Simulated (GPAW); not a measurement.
# Work function of 2H-WSSe monolayer at several levels, part 2 of 2

How far do functional and basis move the work function of 2H-WSSe monolayer? Where a layer proves gapped, the work function hangs on where the smearing puts the Fermi level, and the band edges take its place.

GPAW 26.7.0; GPAW, PAW setups; layer in a repeated cell with vacuum, relaxation of atoms and in-plane cell (the session's first sound run).

So far, upper work function (eV): step 3 (the slab's potential, PBE, GPAW) 4.94; step 4 (RPBE) 4.85; step 5 (revPBE) 4.84; step 6 (GPAW, PAW setups) 5.34.

## (7) OptPBE vdW: xc = "optPBE-vdW"

Level of this step: GPAW, PAW setups; slab in vacuum (GPAW).

The same geometry under optPBE-vdW, to see how far the functional moves the levels against the vacuum (the van der Waals functionals take revPBE setups).

File run.py:

```python
import json
import numpy as np
from ase import Atoms
from gpaw import GPAW, PW

slab = Atoms(
    ['Se', 'W', 'S'],
    positions=[
        [-0.00000, 1.87729, 8.00000],
        [0.00000, 0.00000, 9.71354],
        [-0.00000, 1.87729, 11.25149]],
    cell=[[3.25156, 0.0, 0.0], [-1.62578, 2.81593, 0.0], [0.0, 0.0, 19.2515]],
    pbc=[True, True, False])

slab.calc = GPAW(mode=PW(400), xc='optPBE-vdW', kpts={'size': (12, 12, 1), 'gamma': True},
                 occupations={'name': 'fermi-dirac', 'width': 0.05}, nbands='160%',
                 convergence={'density': 1e-05}, maxiter=200,
                 poissonsolver={'dipolelayer': 'xy'},
                 symmetry={'tolerance': 1e-3}, txt='slab.txt')
result = {}
energy = slab.get_potential_energy()
fermi = slab.calc.get_fermi_level()
v = slab.calc.get_electrostatic_potential().mean((0, 1)) - fermi
n = slab.calc.get_pseudo_density().mean((0, 1))
L = slab.cell[2, 2]
z = np.arange(len(v)) * L / len(v)
low, high = slab.positions[:, 2].min(), slab.positions[:, 2].max()
below, above = np.interp([low - 5.8, high + 5.8], z, v)
slopes = [np.interp(x, z, np.gradient(v, z)) for x in (low - 5.8, high + 5.8)]
eps = np.array([[slab.calc.get_eigenvalues(k, s) for k in range(len(slab.calc.get_ibz_k_points()))]
                for s in range(slab.calc.get_number_of_spins())]) - fermi
top, bottom = eps[eps < 0].max(), eps[eps > 0].min()
dipole = slab.get_dipole_moment()[2]
print(f'energy {energy:.4f} eV, Fermi level {fermi:.4f} eV, dipole {dipole:.5f} e A')
print(f'potential 5.8 A off the faces, from the Fermi level: lower {below:.4f} eV, upper {above:.4f} eV')
print(f'slope of the potential there: lower {slopes[0]:.5f}, upper {slopes[1]:.5f} eV/A')
print(f'nearest levels on the mesh: {top:.4f} and {bottom:.4f} eV')
print('magnetic moment', round(slab.get_magnetic_moment(), 3))
result.update(energy=energy, fermi=fermi, dipole=dipole, below=below, above=above, slopes=slopes, edges=[top, bottom],
              z=z.tolist(), v=v.tolist(), n=n.tolist(), positions=slab.positions.tolist(),
              forces=slab.get_forces(apply_constraint=False).tolist(), moments=slab.get_magnetic_moments().tolist())
json.dump(result, open('result.json', 'w'))
```

Started as:

```
$ OMP_NUM_THREADS=1 OPENBLAS_NUM_THREADS=1 python run.py
```

What it wrote:

```text
energy -55.0518 eV, Fermi level -0.3281 eV, dipole -0.03755 e A
potential 5.8 A off the faces, from the Fermi level: lower 4.4530 eV, upper 5.1972 eV
slope of the potential there: lower -0.00001, upper 0.00004 eV/A
nearest levels on the mesh: -0.8568 and 0.8461 eV
magnetic moment 0.0
```

Run time: 59 s. Hardware: 1 thread of Arm Neoverse N1, shared host; peak memory 0.29 GiB.

Numbers from this step:

```yaml
dipole_along_the_normal: -0.03755 e·Å
levels_nearest_the_fermi_level_on_the_mesh: -0.8568, 0.8461 eV from the Fermi level
upper_work_function: 5.197 eV
lower_work_function: 4.453 eV
upper_ionisation_energy: 6.054 eV
```

The highest filled level lies 0.857 eV under the Fermi level, so the ionisation energy from the upper face is 5.197 + 0.857 = 6.054 eV, against 5.798 eV in the base run.

## (8) Self-consistent run: xc = "LDA"

The same geometry under LDA, to see how far the functional moves the levels against the vacuum.

Changes to run.py since step 7:

```diff
@@ -14,3 +14,3 @@
 
-slab.calc = GPAW(mode=PW(400), xc='optPBE-vdW', kpts={'size': (12, 12, 1), 'gamma': True},
+slab.calc = GPAW(mode=PW(400), xc='LDA', kpts={'size': (12, 12, 1), 'gamma': True},
                  occupations={'name': 'fermi-dirac', 'width': 0.05}, nbands='160%',
```

What it wrote:

```text
energy -23.7162 eV, Fermi level -0.4267 eV, dipole -0.03509 e A
potential 5.8 A off the faces, from the Fermi level: lower 4.5029 eV, upper 5.1987 eV
slope of the potential there: lower -0.00001, upper 0.00004 eV/A
nearest levels on the mesh: -0.8486 and 0.8370 eV
magnetic moment 0.0
```

The job ended after 42 s (1 thread; peak memory 0.18 GiB).

Numbers from this step:

* dipole along the normal: -0.03509 e·Å
* levels nearest the Fermi level on the mesh: -0.8486, 0.8370 eV from the Fermi level
* upper work function: 5.199 eV
* lower work function: 4.503 eV
* upper ionisation energy: 6.047 eV

Table of electrostatic potential energy of an electron (without an applied field's), less the Fermi level, planar mean by z:

| z (Å) | electrostatic potential energy of an electron (without an applied field's), less the Fermi level, planar mean (eV) |
| --- | --- |
| 0 | 4.85 |
| 1 | 4.50 |
| 2 | 4.50 |
| 3 | 4.50 |
| 4 | 4.50 |
| 5 | 4.50 |
| 6 | 4.37 |
| 7 | 1.69 |
| 8 | -21.6 |
| 9 | -7.44 |
| 10 | -18.3 |
| 11 | -13.8 |
| 12 | 0.535 |
| 13 | 5.00 |
| 14 | 5.19 |
| 15 | 5.20 |
| 16 | 5.20 |
| 17 | 5.20 |
| 18 | 5.20 |
| 19 | 5.09 |

The highest filled level lies 0.849 eV under the Fermi level, so the ionisation energy from the upper face is 5.199 + 0.849 = 6.047 eV, against 5.798 eV in the base run.

## (9) Real-space grid: mode = "fd"

A real-space grid is a second complete basis, so it checks the plane-wave result.

Changes to run.py since step 8:

```diff
@@ -3,3 +3,3 @@
 from ase import Atoms
-from gpaw import GPAW, PW
+from gpaw import GPAW
 
@@ -14,3 +14,3 @@
 
-slab.calc = GPAW(mode=PW(400), xc='LDA', kpts={'size': (12, 12, 1), 'gamma': True},
+slab.calc = GPAW(mode='fd', h=0.18, xc='PBE', kpts={'size': (12, 12, 1), 'gamma': True},
                  occupations={'name': 'fermi-dirac', 'width': 0.05}, nbands='160%',
```

What it wrote:

```text
energy -21.1777 eV, Fermi level -4.5801 eV, dipole -0.03693 e A
potential 5.8 A off the faces, from the Fermi level: lower 4.2151 eV, upper 4.9451 eV
slope of the potential there: lower -0.00001, upper 0.00001 eV/A
nearest levels on the mesh: -0.8516 and 0.8462 eV
magnetic moment 0.0
```

Elapsed: 2.5 min, on 1 thread; peak memory 0.43 GiB.

This step gave:

```yaml
dipole_along_the_normal: -0.03693 e·Å
levels_nearest_the_fermi_level_on_the_mesh: -0.8516, 0.8462 eV from the Fermi level
upper_work_function: 4.945 eV
lower_work_function: 4.215 eV
upper_ionisation_energy: 5.797 eV
```

The highest filled level lies 0.852 eV under the Fermi level, so the ionisation energy from the upper face is 4.945 + 0.852 = 5.797 eV, against 5.798 eV in the base run.

## (10) Atomic orbitals: mode = "lcao"

Atom-centred orbitals end a few angstrom from the surface, which tests how much the density's tail matters.

Changes to run.py since step 9:

```diff
@@ -14,4 +14,4 @@
 
-slab.calc = GPAW(mode='fd', h=0.18, xc='PBE', kpts={'size': (12, 12, 1), 'gamma': True},
-                 occupations={'name': 'fermi-dirac', 'width': 0.05}, nbands='160%',
+slab.calc = GPAW(mode='lcao', basis='dzp', h=0.18, xc='PBE', kpts={'size': (12, 12, 1), 'gamma': True},
+                 occupations={'name': 'fermi-dirac', 'width': 0.05}, nbands='120%',
                  convergence={'density': 1e-05}, maxiter=200,
```

What it wrote:

```text
energy -20.3456 eV, Fermi level -4.5038 eV, dipole -0.04073 e A
potential 5.8 A off the faces, from the Fermi level: lower 4.1012 eV, upper 4.9063 eV
slope of the potential there: lower 0.00000, upper 0.00000 eV/A
nearest levels on the mesh: -0.8746 and 0.8557 eV
magnetic moment 0.0
```

It took 2.4 min on 1 thread; peak memory 0.26 GiB.

This step gave:

```
dipole along the normal                    : -0.04073 e·Å
levels nearest the Fermi level on the mesh : -0.8746, 0.8557 eV from the Fermi level
upper work function                        : 4.906 eV
lower work function                        : 4.101 eV
upper ionisation energy                    : 5.781 eV
```

The highest filled level lies 0.875 eV under the Fermi level, so the ionisation energy from the upper face is 4.906 + 0.875 = 5.781 eV, against 5.798 eV in the base run.

## (11) All levels side by side

Times are for 1 thread of Arm Neoverse N1, shared host. The runs compared:

| no. | run | upper ionisation energy (eV) | time | memory (GiB) |
| --- | --- | --- | --- | --- |
| 1 | pw | 5.798 | 43 s | 0.19 |
| 2 | RPBE | 5.702 | 43 s | 0.19 |
| 3 | revPBE | 5.699 | 43 s | 0.19 |
| 4 | vdW DF2 | 6.207 | 57 s | 0.29 |
| 5 | optPBE vdW | 6.054 | 59 s | 0.29 |
| 6 | LDA | 6.047 | 42 s | 0.18 |
| 7 | fd | 5.797 | 2.5 min | 0.43 |
| 8 | lcao | 5.781 | 2.4 min | 0.26 |

## (12) Side by side

Results and costs are gathered.

This step: comparison of work functions, dipole and cost (GPAW 26.7.0).

Ladder, by row:

| step | code | work function, upper (eV) | work function, lower (eV) | dipole (e Å) | wall time (s) | peak memory (GiB) | threads |
| --- | --- | --- | --- | --- | --- | --- | --- |
| pw | GPAW | 4.944 | 4.213 | -0.03687 | 42.91 | 0.19 | 1 |
| RPBE | GPAW | 4.849 | 4.103 | -0.03759 | 43.33 | 0.19 | 1 |
| revPBE | GPAW | 4.844 | 4.104 | -0.0373 | 43.46 | 0.19 | 1 |
| vdW-DF2 | GPAW | 5.344 | 4.582 | -0.03846 | 56.58 | 0.29 | 1 |
| optPBE-vdW | GPAW | 5.197 | 4.453 | -0.03755 | 58.95 | 0.29 | 1 |
| LDA | GPAW | 5.199 | 4.503 | -0.03509 | 41.54 | 0.18 | 1 |
| fd | GPAW | 4.945 | 4.215 | -0.03693 | 152.2 | 0.43 | 1 |
| lcao | GPAW | 4.906 | 4.101 | -0.04073 | 145.7 | 0.26 | 1 |

## (13) A changed run

One more run, with changed settings.

This step: GPAW, PAW setups; slab in vacuum (GPAW 26.7.0).

Changes to run.py since step 10:

```diff
@@ -3,3 +3,3 @@
 from ase import Atoms
-from gpaw import GPAW
+from gpaw import GPAW, PW
 
@@ -14,5 +14,5 @@
 
-slab.calc = GPAW(mode='lcao', basis='dzp', h=0.18, xc='PBE', kpts={'size': (12, 12, 1), 'gamma': True},
-                 occupations={'name': 'fermi-dirac', 'width': 0.05}, nbands='120%',
-                 convergence={'density': 1e-05}, maxiter=200,
+slab.calc = GPAW(mode=PW(400), xc='PBE', kpts={'size': (12, 12, 1), 'gamma': True},
+                 occupations={'name': 'fermi-dirac', 'width': 0.05}, nbands='160%',
+                 convergence={'density': 1e-05}, maxiter=100,
                  poissonsolver={'dipolelayer': 'xy'},
@@ -27,4 +27,4 @@
 low, high = slab.positions[:, 2].min(), slab.positions[:, 2].max()
-below, above = np.interp([low - 5.8, high + 5.8], z, v)
-slopes = [np.interp(x, z, np.gradient(v, z)) for x in (low - 5.8, high + 5.8)]
+below, above = np.interp([low - 1.0, high + 1.0], z, v)
+slopes = [np.interp(x, z, np.gradient(v, z)) for x in (low - 1.0, high + 1.0)]
 eps = np.array([[slab.calc.get_eigenvalues(k, s) for k in range(len(slab.calc.get_ibz_k_points()))]
@@ -34,3 +34,3 @@
 print(f'energy {energy:.4f} eV, Fermi level {fermi:.4f} eV, dipole {dipole:.5f} e A')
-print(f'potential 5.8 A off the faces, from the Fermi level: lower {below:.4f} eV, upper {above:.4f} eV')
+print(f'potential 1.0 A off the faces, from the Fermi level: lower {below:.4f} eV, upper {above:.4f} eV')
 print(f'slope of the potential there: lower {slopes[0]:.5f}, upper {slopes[1]:.5f} eV/A')
```

What it wrote:

```text
energy -21.1926 eV, Fermi level -0.1438 eV, dipole -0.03687 e A
potential 1.0 A off the faces, from the Fermi level: lower 1.4059 eV, upper 2.8175 eV
slope of the potential there: lower -8.50114, upper 6.80461 eV/A
nearest levels on the mesh: -0.8537 and 0.8447 eV
magnetic moment 0.0
```

Wall time 45 s (1 thread); peak memory 0.19 GiB.

The run finished. A setting was moved off its sound value on purpose, so it serves as a test and not as the result.

The fault put into the input: the potential probed 1 A off the face (probe = 1.0).

## (14) Results

* work function, upper and lower face (Fermi level placed in the gap by the smearing): 4.944 and 4.213 eV
* ionisation energy from the upper face (highest filled level on the mesh): 5.80 eV
* electron affinity from the upper face (lowest empty Kohn-Sham level on the mesh): 4.10 eV
* dipole along the normal: -0.0369 e Å

What this shows: With plane waves and PBE the ionisation energy from the upper face is 5.80 eV and the Kohn-Sham electron affinity 4.10 eV. The two faces differ by 0.73 eV, the step that the slab's dipole makes (e p/(ε0 A) gives 0.73 eV), so the dipole layer is needed. The levels nearest the Fermi level on the mesh lie 1.70 eV apart, so the slab is gapped there: the smearing puts the Fermi level inside the gap, and from either face the ionisation energy is the work function plus 0.85 eV. Both are Kohn-Sham levels on the mesh, and semilocal gaps are too small, so the affinity tends to come out too large and the ionisation energy too small. Work functions of a gapped slab move with the place of the Fermi level in the gap; over the runs without a planted fault the highest filled level on the mesh lies 5.70 (revPBE) to 6.21 eV (vdW-DF2) under the upper vacuum level. With elements this heavy, spin-orbit coupling can move band edges by tenths of an eV. The relaxation of atoms and cell ran in a fully periodic cell without the dipole layer, so the atoms of this polar layer felt a small spurious field. The layer's cell and atoms come from the relaxation; spin-orbit coupling and temperature are left out.

[Logs are printed without paths, hosts, clocks, repeated set-up lines and the standing remarks that a program may print on its own settings, such as how far it seeks lower states.]

[Hosts, paths, dates, database ids (printed as entryN), source tags and the programs' standing remarks are cut or masked in the printed files.]
